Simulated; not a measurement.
# SiC/Hf: a contact from a semiconductor to a metal, part 3 of 5

Wanted: barrier heights, local density of states and T(E) for SiC/Hf. The semiconductor is SiC zinc blende(111), undoped, with its far face capped by hydrogen, and the metal is Hf hcp(0001), with SiC wurtzite(0001) between them (whole bilayers). After relaxation the nearest pair at the metal is Hf–Si at 2.89 Å, along the normal. The common net has a side of 3.09 Å, which strains the semiconductor by -0.2 %, the layer between by +0.0 % and the metal by -3.4 %, against typed lattice constants near PBE's. The first steps treat the bulk crystals alone.

PBE DFT, plane waves, PAW files (the session's first sound run).

So far. Step 4 (Relaxing the interfaces): The largest force component on a free atom ends at 0.0013 eV/Å. At one or more of this run's solves the program warned of density in the dipole ramp over its bound, where dipole, forces and levels can be off.

**5. The contact's transmission, atomic planes in the barrier 8, gap between the electrodes 13.07 Å**

This step: PBE DFT, plane waves, PAW files; ballistic transmission by layer matching between semi-infinite leads.

System of this step: SiC/Hf. The cell holds 35 atoms: 11 C, 11 Si, 12 Hf and 1 H. Cell: a = 3.090 Å, b = 3.090 Å, c = 72.600 Å, α = 90.0°, β = 90.0°, γ = 120.0°. Regions: left electrode, 14 atoms (7 C and 7 Si); barrier, 8 atoms (4 C and 4 Si); right electrode, 12 atoms (12 Hf). Vacuum lies along c.

The semiconductor is one lead and the metal the other. The lead's open channels mark its band edges against the Fermi level.

File input.yaml:

```yaml
crystal:
  lattice:
    - [3.09, 0.0, 0.0]
    - [-1.545, 2.6760184977, 0.0]
    - [0.0, 0.0, 72.6004651775]
  atoms:
    - { symbol: C, position: [0.66666667, 0.33333333, 0.1115695331] }
    - { symbol: Si, position: [0.0, 0.0, 0.1202906313] }
    - { symbol: C, position: [0.0, 0.0, 0.1464131595] }
    - { symbol: Si, position: [0.33333333, 0.66666667, 0.1551342578] }
    - { symbol: C, position: [0.33333333, 0.66666667, 0.1812567859] }
    - { symbol: Si, position: [0.66666667, 0.33333333, 0.1899778842] }
    - { symbol: C, position: [0.66666667, 0.33333333, 0.2161004123] }
    - { symbol: Si, position: [0.0, 0.0, 0.2248215106] }
    - { symbol: C, position: [0.0, 0.0, 0.2509440387] }
    - { symbol: Si, position: [0.33333333, 0.66666667, 0.259665137] }
    - { symbol: C, position: [0.33333333, 0.66666667, 0.2857876651] }
    - { symbol: Si, position: [0.66666667, 0.33333333, 0.2945087634] }
    - { symbol: C, position: [0.66666667, 0.33333333, 0.3206217587] }
    - { symbol: Si, position: [0.0, 0.0, 0.3293471448] }
    - { symbol: C, position: [0.0, 0.0, 0.3554586743] }
    - { symbol: Si, position: [0.33333333, 0.66666667, 0.3642486893] }
    - { symbol: C, position: [0.33333333, 0.66666667, 0.3904314031] }
    - { symbol: Si, position: [0.0, 0.0, 0.3992173015] }
    - { symbol: C, position: [0.0, 0.0, 0.4253946668] }
    - { symbol: Si, position: [0.33333333, 0.66666667, 0.434195091] }
    - { symbol: C, position: [0.33333333, 0.66666667, 0.4604248943] }
    - { symbol: Si, position: [0.0, 0.0, 0.4695747529] }
    - { symbol: Hf, position: [0.0, 0.0, 0.5093305408] }
    - { symbol: Hf, position: [0.66666667, 0.33333333, 0.545234056] }
    - { symbol: Hf, position: [0.0, 0.0, 0.5807751055] }
    - { symbol: Hf, position: [0.66666667, 0.33333333, 0.6166425254] }
    - { symbol: Hf, position: [0.0, 0.0, 0.6525099454] }
    - { symbol: Hf, position: [0.66666667, 0.33333333, 0.6883773653] }
    - { symbol: Hf, position: [0.0, 0.0, 0.7242447853] }
    - { symbol: Hf, position: [0.66666667, 0.33333333, 0.7601122052] }
    - { symbol: Hf, position: [0.0, 0.0, 0.7959796252] }
    - { symbol: Hf, position: [0.66666667, 0.33333333, 0.8318470451] }
    - { symbol: Hf, position: [0.0, 0.0, 0.8677144651] }
    - { symbol: Hf, position: [0.66666667, 0.33333333, 0.903581885] }
    - { symbol: H, position: [0.66666667, 0.33333333, 0.096418115] }
kpoints:
  mp_grid: { grid: [12, 12, 1] }
scf:
  occupations: { method: fermi_dirac, width: 0.1 }
  max_iter: 150
hamiltonian:
  xc: pbe
efield:
  axis: 3
  dipole_correction: true
output:
  transmission:
    kmesh: [18, 18]
    e_range: [-2.5, 2.5]
    de: 0.05
    leads: [[5, 7], [28, 30]]
  dos: { projected: true, e_range: [-6, 5], de: 0.05 }
  write_potential: true
  write_density: true
  volumetric_format: npy
  elf: true
```

Launch:

```bash
dft run input.yaml --threads 8 --pin off --max-ram 16384MiB --backend cpu --events-out ev --progress --plain --runs-dir out
```

Numbers of over 12 decimals in the logs are rounded to 6 here.

The program printed:

```text
[...]
Crystal: 35 atoms, lattice volume = 600.326 Å³
Basis set: ecut = 420 eV, 11667 PW (Γ)
Bands: 241, of which v1, the nominal top of the filled ones, is band 201 counted from 1 (200 counted from 0)
Symmetry: 6 space group operations
[...]
k-points: 19 of 144 (time reversal used)
[...]
SCF iter   1: F=—  HF=-198429.253823 eV  |F-HF|=—  |Δ(HF+E_count)|=         —  Δρ=1.18e-2  dr2=1.78e2  ethr=1.77e-3  p=-0.068 e·Å  D=-2.05e-2 V/Å  ΔV_dip=1.49 eV  dr2_dipole=2.88e1  V_vac-E_F(+/−)=4.47/3.15 eV  ⟨swp⟩=6.7  Hψ=18742  notcnv=0  defer=117
[...]
SCF iter  24: F=-198428.626650 eV  HF=-198428.626650 eV  |F-HF|=2.66e-8  |Δ(HF+E_count)|=   1.05e-9  Δρ=1.34e-6  dr2=5.05e-8  ethr=2.49e-11  p=-0.047 e·Å  D=-1.43e-2 V/Å  ΔV_dip=1.04 eV  dr2_dipole=1.01e-9  V_vac-E_F(+/−)=4.20/3.35 eV  ⟨swp⟩=14.5  Hψ=13688  notcnv=0
[...]
SCF 1 converged in 24 iterations: F = -198428.626650 eV  dr2 = 5.05e-8
[...]
transmission: 215 of 2146 steps passed
transmission: 437 of 2146 steps passed
[...]
transmission: 2146 of 2146 steps passed
WARN: The output density's exchange-correlation potential varies sharply where the density is thin. Do not read a vacuum level from v_tot or v_xc, or from such a field of the output density. On a cell that repeats whose density bears no net charge and no dipole along the vacuum's axis use v_es (v_loc + v_h of the components); under efield.dipole_correction with no amplitude use v_es + v_field, which holds any externa [...]
SCF converged after 24 iterations
Free energy (F): -198428.626650 eV
[...]
Internal energy: -198428.175815 eV  (E = F + TS)
E sigma→0 (E₀):  -198428.401232 eV
Entropy (-TS):   -0.450835 eV (-12.881 meV/atom)
Fermi energy:    12.128393 eV
Dipole field:    D = -0.014254 V/Å  (p = -0.047289 e·Å, saw-weighted, corrected)
Work function:   Φ+ = 4.2027 eV (in doubt: plateau slope 1.1e0 eV/Å)   Φ− = 3.3528 eV (in doubt: plateau slope 1.2e-2 eV/Å)
[...]
--- Band table (eV; the first three rows and the last of 19) ---
  k-point 0: bands = [... 197 lower, 12.4962, 12.7176, 12.8938, 12.9932, 13.3930, 13.3930, 13.3999, 13.3999, ... 36 higher]
  k-point 1: bands = [... 197 lower, 12.5074, 12.7050, 12.7827, 12.7910, 13.1222, 13.1443, 13.2145, 13.2610, ... 36 higher]
  k-point 2: bands = [... 197 lower, 12.2260, 12.2807, 12.3719, 12.4673, 12.5591, 12.6291, 12.7942, 12.9104, ... 36 higher]
  k-point 18: bands = [... 197 lower, 10.8863, 11.2144, 12.0351, 12.0481, 12.0676, 12.0873, 12.1397, 12.1514, ... 36 higher]
--- Transmission ---
  basis      : 73 plane waves across, 58 finite elements along
  points     : 37, standing for a mesh of 18 x 18
  energies   : 101 from -2.500000 to 2.500000 eV about the Fermi level, 0.050000 eV apart; the leads are filled to 0.000000 eV, and channels, transmission and decay are at 0.000000 eV
  crystal 0  : C1Si1, at the sites [5, 7], period 2.5297 Å, over 21.50 Å; its Hamiltonian steps by up to 3.5 meV
    offset         : up to 0.0000 Å between an atom of the period and one for which it stands
    channels       : 0.000000e0 a spin
    conductance    : none, the energies end too early or step too widely for 300 K: set another output.transmission.e_range or a lower de, or, where they end at an eighth of basis.ecutwfc, a higher one
    slowest decay  : 0.1810 /Å at (0.5000, 0.0000)
  crystal 1  : Hf2, at the sites [28, 30], period 5.2080 Å, over 26.04 Å; its Hamiltonian steps by up to 6.9 meV
[...]
channels       : 6.296296e-1 a spin
[...]
slowest decay  : 0.0532 /Å at (0.2222, 0.0000)
  junction   : crystal 0 to crystal 1, 19.48 to 49.37 Å
    transmission   : 0.000000e0 a spin
[...]
```

Wall time 4.1 min (8 threads of Intel Xeon at 2.70GHz, shared host); peak memory 6.6 GiB.

This step gave:

| Quantity | Value |
| --- | --- |
| free energy | -198428.6266 eV |
| Fermi energy | 12.13 eV |
| level to which the leads are filled | 0 eV from the Fermi level |
| transmission at the Fermi level (a spin, zone mean) | 0 |
| channels of the lower lead | 0 |
| channels of the upper lead | 0.6296 |
| potential step in the lower lead | 3.5 meV |
| potential step in the upper lead | 6.9 meV |

One spin. Transmission, zone mean against energy, zero at the Fermi level:

```csv
energy (eV),"transmission, zone mean"
-2.450,0.241
-2.400,0.221
-2.200,0.0455
-2.000,0.0270
-1.800,0.00468
-1.600,4.4e-4
-1.400,2.2e-4
-1.200,0.00110
-1.000,0.00105
-0.800,0
-0.600,0
-0.400,0
-0.200,0
0.000,0
0.200,0
0.400,0
0.600,0
0.800,4.1e-4
1.000,0.00106
1.200,0.00266
1.400,0.00295
1.600,7.0e-4
1.800,5.4e-4
2.000,0.00114
2.200,0.00312
2.400,0.00585
```

One spin. Open channels, zone mean against energy, zero at the Fermi level:

```csv
energy (eV),lower lead,upper lead
-2.400,1.52,0.602
-2.200,1.35,0.639
-2.000,1.21,0.590
-1.800,0.972,0.552
-1.600,0.676,0.528
-1.400,0.472,0.719
-1.200,0.306,1.12
-1.000,0.157,1.25
-0.800,0,1.23
-0.600,0,1.01
-0.400,0,0.426
-0.200,0,0.451
0.000,0,0.630
0.200,0,1.04
0.400,0,1.19
0.600,0.00926,1.26
0.800,0.0648,1.09
1.000,0.102,0.991
1.200,0.139,0.787
1.400,0.176,0.710
1.600,0.269,0.923
1.800,0.306,0.812
2.000,0.343,0.948
2.200,0.472,1.16
2.400,0.528,1.16
```

Projected DOS an atom over height of the atomic layer and energy from the Fermi level. Layers: H C Si C Si C Si C Si C Si C Si C Si C Si C Si C Si C Si Hf Hf Hf Hf Hf Hf Hf Hf Hf Hf Hf Hf; projections on atoms miss part of the total, and the computed bands can run out at the top of the range; a column is the mean of 3 neighbouring layers, the last of those left over.

Ten even steps from '_' (0.00 states/eV) to '@' (1.62 states/eV), each cell a mean:
```
................--------
..............--========
..............::------**
..__..__....::::======++
____..________..--====++
______________..++++++##
______________..******++
______________::##****++
______________--@@@@@@@@
______________++%%%%%%@@
______________::==--==##
______________==##%%%%##
__..__..__....++##**####
..::..::..::..::======--
::==::--::--::--++++++==
..--::--::==----++====++
::--::--::------======--
..------::--::::------::
::--::--::::::::........
..::::::::::::..........
::....::........________
::::::::::::::..________
```
Columns: height of the atomic layer (Å) from 7.94 to 64.3 (not evenly spaced); rows upwards: energy from the Fermi level (eV) from -6 to 5.

ELF in the ca plane at fractional y = 0.333, with atoms of C and Si and Hf and H within 0.2 Å of it. It is the smooth field of the valence electrons, not physical close to the nuclei.

Ten even steps from '0' (0.00 × 1e-1) to '9' (9.96 × 1e-1), each cell a mean:
```
00000000000000013677668874112454212477535677
00000000000000037999964674100111001332138864
00000000000000148999960364000000001221348850
00000000000000037999865774100111001343237865
00000000000000002566568874113554212577534567
00000000000000000001136653346887423567631235
00000000000000000000023432357898434566520023
00000000000000000011246763246787423577631246
```
Columns run along c (16.0 Å, from fractional 0.00 to 0.22 of the cell), rows up along a (3.1 Å). Atoms in or near the plane, at fractional coordinates: C at (0.11, 0.67), Si at (0.19, 0.67), C at (0.22, 0.67), H at (0.10, 0.67).

Electrostatic potential energy in the ca plane at fractional y = 0.333, with atoms of C and Si and Hf and H within 0.2 Å of it. With pseudopotentials it is smooth inside the atoms' cores, unlike the true potential.

Values in eV, 5 rows by 16 columns, each cell a mean:
```
 16  16  16  16  16  16  12  -1   6  14  13  12   8 -19   5  -6
 16  16  16  16  16  15 -10 -29  -7  15  14  13   1 -41  -8 -38
 16  16  16  16  16  16  11  -2   5  14  13  12   8 -19   5  -7
 16  16  16  16  16  16  16  12   5  12   6   8  12   9  13   8
 16  16  16  16  16  16  16  12   4  12   6   8  12  10  13   8
```
Columns run along c (16.0 Å, from fractional 0.01 to 0.23 of the cell; values clipped at the 3rd and 97th percentile), rows up along a (3.1 Å). Atoms in or near the plane, at fractional coordinates: C at (0.11, 0.67), Si at (0.19, 0.67), C at (0.22, 0.67), H at (0.10, 0.67).

Valence density in the ca plane at fractional y = 0.333, with atoms of C and Si and Hf and H within 0.2 Å of it. It is the smooth field of the valence electrons, not physical close to the nuclei.

Ten even steps from '0' (0.0 e/Å³) to '9' (1.8 e/Å³), each cell a mean:
```
00000000000000000001134421001111000122211234
00000000000000000014579841000000000111113479
00000000000000000028999841000000000110013699
00000000000000000013468731000000000111112468
00000000000000000000124421001111000122211134
00000000000000000000011211112332111122110012
00000000000000000000001111112443111222100001
00000000000000000000012211112332111122210012
```
Columns run along c (16.0 Å, from fractional 0.00 to 0.22 of the cell), rows up along a (3.1 Å). Atoms in or near the plane, at fractional coordinates: C at (0.11, 0.67), Si at (0.19, 0.67), C at (0.22, 0.67), H at (0.10, 0.67).

The semiconductor's channels close between -0.85 and +0.55 eV. In the worse lead the potential repeats within 6.9 meV, which the program lets pass. At one or more of this run's solves the program warned of density in the dipole ramp over its bound, where dipole, forces and levels can be off.

(Continued in part 4 of 5.)

[Logs are printed without paths, hosts, clocks, repeated set-up lines and the standing remarks that a program may print on its own settings, such as how far it seeks lower states.]

[Hosts, paths, dates, database ids (printed as entryN), source tags and the programs' standing remarks are cut or masked in the printed files.]
